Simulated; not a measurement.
# Changed inputs in constrained RPA: BaPtO3 (cubic perovskite) (Pm-3m)

Wanted: the sensitivity and cost of U and J for BaPtO3 (cubic perovskite) (Pm-3m).

Calculated with an electronic-structure code; constrained RPA on LDA, plane waves, PAW.

Report form: the programs' logs are mostly left out.

The structure was built from a prototype and need not be the compound's stable phase.

In doubt: RPA on norm-conserving files with a d shell is listed as unsure (step 7), so the values of those runs are not to be relied on.

### 1. The starting structure

The structure is cubic, space group Pm-3m (No. 221). The conventional cell has a = 4.009 Å, b = 4.009 Å, c = 4.009 Å, α = 90.00°, β = 90.00°, γ = 90.00°. Ba has 12 O at 2.83 Å nearest. Pt has 6 O at 2.00 Å nearest. Nearest to O lie 2 Pt at 2.00 Å and 4 Ba at 2.83 Å. Farther neighbours and most contacts between anions are not listed.

The structure was relaxed with LDA. The structure type comes from a generator and need not be one that this composition takes. The structure was generated from a model, not taken from a measurement. The runs that relaxed it are not among those shown. The program's search for lower electronic states was switched off, so nothing shows that the state found is the lowest. Spin-orbit coupling is left out unless a step names it. The default PAW set here is soft_2. Its files were made with PBE.

### 2. Base: Pt d + anion p, bands v12 to c2, 4×4×4 mesh, medium accuracy

Constrained RPA screens the interaction with every transition except those inside the target bands, which a later many-body model would treat itself.

File input.yaml:

```yaml
crystal:
  lattice:
    - [0.0, -4.00869695, 0.0]
    - [0.0, 0.0, 4.00869695]
    - [-4.00869695, 0.0, 0.0]
  atoms:
    - { symbol: Ba, position: [0.0, 0.0, 0.0] }
    - { symbol: Pt, position: [0.5, 0.5, 0.5] }
    - { symbol: O, position: [0.5, 0.5, 0.0] }
    - { symbol: O, position: [0.5, 0.0, 0.5] }
    - { symbol: O, position: [0.0, 0.5, 0.5] }
kpoints:
  mp_grid: { grid: [8, 8, 8] }
hamiltonian:
  xc: lda
scf:
  occupations: { method: gaussian, width: 0.08 }
  n_extra_bands: 19
  max_iter: 150
  lower_state_search: "off"
output:
  crpa:
    kmesh: [4, 4, 4]
    target_bands: [v12, c2]
    projections: [{ species: Pt, l: d, shell: 5 }, { species: O, l: p, shell: 2 }]
  local_orbitals:
    kmesh: [8, 8, 8]
    orbitals: [{ species: Pt, l: d, shell: 5 }, { species: O, l: p, shell: 2 }]
    window: { bands: [v12, c2] }
    seedname: lo
```

Started as:

```sh
$ dft run input.yaml --threads 4 --pin off --max-ram 9216MiB --backend cpu --events-out ev --progress --plain --runs-dir out
```

Run time: 2.6 min. Hardware: 4 threads of Arm Neoverse V2, shared host; peak memory 0.76 GiB; 9.8 min of CPU time.

Numbers from this step:

```yaml
u: 6.914 eV
u_prime_inter_orbital: 5.899 eV
j: 0.5015 eV
bare_v: 16.40 eV
bare_j: 0.6576 eV
stated_bound_on_u: 0.01240 eV
u_over_bare_v: 0.4215
electrons_in_the_window: 24.00
head_of_the_constrained_inverse_dielectric_matrix: 0.3030
least_eigenvalue_of_the_projection_s_overlap: 0.6257
target_functions: 14
bands_in_the_sums: 50
r_m_s_miss_of_the_model_bands: 0.001635 eV
width_of_the_target_bands: 13.49 eV
weight_of_the_projected_orbitals_in_the_window: 0.9230
```

On the Pt d shell, screening brings the on-site interaction from 16.4 eV down to U = 6.91 eV.

### 3. Changed: 2×2×2 mesh

input.yaml, the sections that differ from step 2:

```yaml
output:
  crpa:
    kmesh: [2, 2, 2]
    target_bands: [v12, c2]
    projections: [{ species: Pt, l: d, shell: 5 }, { species: O, l: p, shell: 2 }]
# crystal, kpoints, hamiltonian, scf: as in step 2
```

Elapsed: 17 s, on 4 threads; peak memory 0.67 GiB; 57 s of CPU time.

This step gave:

```
U                                                 : 6.914 eV
U prime (inter-orbital)                           : 5.894 eV
J                                                 : 0.5050 eV
bare V                                            : 16.56 eV
bare J                                            : 0.6608 eV
stated bound on U                                 : 0.01005 eV
U over bare V                                     : 0.4176
electrons in the window                           : 24.00
head of the constrained inverse dielectric matrix : 0.2728
least eigenvalue of the projection's overlap      : 0.6257
target functions                                  : 14
bands in the sums                                 : 50
width of the target bands                         : 13.49 eV
weight of the projected orbitals in the window    : 0.9230
```

On the Pt d shell, screening brings the on-site interaction from 16.6 eV down to U = 6.91 eV.

### 4. Changed: smooth pair densities

input.yaml: that of step 3 with these lines changed.

```diff
@@ -22,4 +22,5 @@
   crpa:
-    kmesh: [2, 2, 2]
+    kmesh: [4, 4, 4]
     target_bands: [v12, c2]
     projections: [{ species: Pt, l: d, shell: 5 }, { species: O, l: p, shell: 2 }]
+    pair_densities: pseudo
```

The job ended after 2.3 min (4 threads; peak memory 0.62 GiB; 8.9 min of CPU time).

Numbers from this step:

- U: 6.960 eV
- U prime (inter-orbital): 5.899 eV
- J: 0.5245 eV
- bare V: 16.40 eV
- bare J: 0.6576 eV
- stated bound on U: 0.008633 eV
- U over bare V: 0.4243
- electrons in the window: 24.00
- head of the constrained inverse dielectric matrix: 0.3035
- least eigenvalue of the projection's overlap: 0.6257
- target functions: 14
- bands in the sums: 50
- width of the target bands: 13.49 eV
- weight of the projected orbitals in the window: 0.9230

On the Pt d shell, screening brings the on-site interaction from 16.4 eV down to U = 6.96 eV.

### 5. Changed: accuracy high

input.yaml: that of step 4 with these lines changed.

```diff
@@ -25,2 +25,2 @@
     projections: [{ species: Pt, l: d, shell: 5 }, { species: O, l: p, shell: 2 }]
-    pair_densities: pseudo
+    accuracy: high
```

Elapsed: 4.8 min, on 4 threads; peak memory 0.89 GiB; 18 min of CPU time.

Numbers from this step:

```yaml
u: 6.916 eV
u_prime_inter_orbital: 5.901 eV
j: 0.5016 eV
bare_v: 16.40 eV
bare_j: 0.6576 eV
stated_bound_on_u: 8.31e-4 eV
u_over_bare_v: 0.4217
electrons_in_the_window: 24.00
head_of_the_constrained_inverse_dielectric_matrix: 0.3031
least_eigenvalue_of_the_projection_s_overlap: 0.6257
target_functions: 14
bands_in_the_sums: 50
width_of_the_target_bands: 13.49 eV
weight_of_the_projected_orbitals_in_the_window: 0.9230
```

On the Pt d shell, screening brings the on-site interaction from 16.4 eV down to U = 6.92 eV.

### 6. Changed: one k-point

input.yaml: that of step 5 with these lines changed.

```diff
@@ -22,5 +22,4 @@
   crpa:
-    kmesh: [4, 4, 4]
+    kmesh: [1, 1, 1]
     target_bands: [v12, c2]
     projections: [{ species: Pt, l: d, shell: 5 }, { species: O, l: p, shell: 2 }]
-    accuracy: high
```

It took 3.5 s on 4 threads; peak memory 0.62 GiB; 12 s of CPU time.

The run ended normally, though the input holds a fault or crude settings.

The fault put into this input: one k-point. It printed U = 4.84 eV, which is no property of the model meant.

### 7. Changed: potentials

This step: constrained RPA on LDA, plane waves, norm-conserving pseudopotentials.

input.yaml: that of step 6 with these lines changed.

```diff
@@ -15,2 +15,3 @@
   xc: lda
+  pseudopotentials: { kind: nc }
 scf:
@@ -22,3 +23,3 @@
   crpa:
-    kmesh: [1, 1, 1]
+    kmesh: [4, 4, 4]
     target_bands: [v12, c2]
```

Elapsed: 11 min, on 4 threads; peak memory 1.5 GiB; 42 min of CPU time.

Numbers from this step:

| Quantity | Value |
| --- | --- |
| U | 6.924 eV |
| U prime (inter-orbital) | 5.912 eV |
| J | 0.4998 eV |
| bare V | 16.41 eV |
| bare J | 0.6578 eV |
| stated bound on U | 0.01090 eV |
| U over bare V | 0.4218 |
| electrons in the window | 24.00 |
| head of the constrained inverse dielectric matrix | 0.3038 |
| least eigenvalue of the projection's overlap | 0.6246 |
| target functions | 14 |
| bands in the sums | 50 |
| width of the target bands | 13.47 eV |
| weight of the projected orbitals in the window | 0.9241 |

On the Pt d shell, screening brings the on-site interaction from 16.4 eV down to U = 6.92 eV.

### 8. Side by side

Times are wall times on 4 threads of Arm Neoverse V2, shared host, good to a factor of about two.

| run | bare V (eV) | U (eV) | J (eV) | bound on U (eV) | width (eV) | time |
| --- | --- | --- | --- | --- | --- | --- |
| target window | 16.40 | 6.914 | 0.501 | 0.0124 | 13.49 | 2.6 min |
| 2×2×2 mesh | 16.56 | 6.914 | 0.505 | 0.0101 | 13.49 | 17 s |
| smooth pair densities | 16.40 | 6.960 | 0.525 | 0.0086 | 13.49 | 2.3 min |
| accuracy high | 16.40 | 6.916 | 0.502 | 0.0008 | 13.49 | 4.8 min |
| potentials | 16.41 | 6.924 | 0.500 | 0.0109 | 13.47 | 11 min |

### 9. What came out

```yaml
target_window: U 6.91 eV, J 0.50 eV
2x2x2_mesh: U 6.91 eV, J 0.51 eV
smooth_pair_densities: U 6.96 eV, J 0.52 eV
accuracy_high: U 6.92 eV, J 0.50 eV
potentials: U 6.92 eV, J 0.50 eV
```

**Reading.** 2×2×2 mesh moves U by +0.0005 eV (within the solver's bounds, for the mean over orbitals) at 0.11 times the time. Smooth pair densities moves U by +0.05 eV. Accuracy high moves U by +0.003 eV (within the solver's bounds, for the mean over orbitals). Potentials moves U by +0.01 eV (within the solver's bounds, for the mean over orbitals) at 4.2 times the time. The printed bound covers the solver alone, not the mesh, and no denser mesh than the base was run. The parent state is non-magnetic and the interaction static (zero frequency); U depends on the window and the orbitals, so it belongs to this model alone. Spin-orbit coupling, which is strong for atoms this heavy, is left out. A window that holds the anion p bands defines a model with explicit ligands; its U belongs to that model and is not the U of DFT+U.

[Paths, hosts, dates, memory and timing lines, banners, echoed tables and standing remarks are left out of the program output.]

[Logs are printed without paths, hosts, clocks, repeated set-up lines and the standing remarks that a program may print on its own settings, such as how far it seeks lower states.]

[Runs of the session that timed out or met a known fault of the program may be left out.]

[Hosts, paths, dates, database ids (printed as entryN), source tags and the programs' standing remarks are cut or masked in the printed files.]
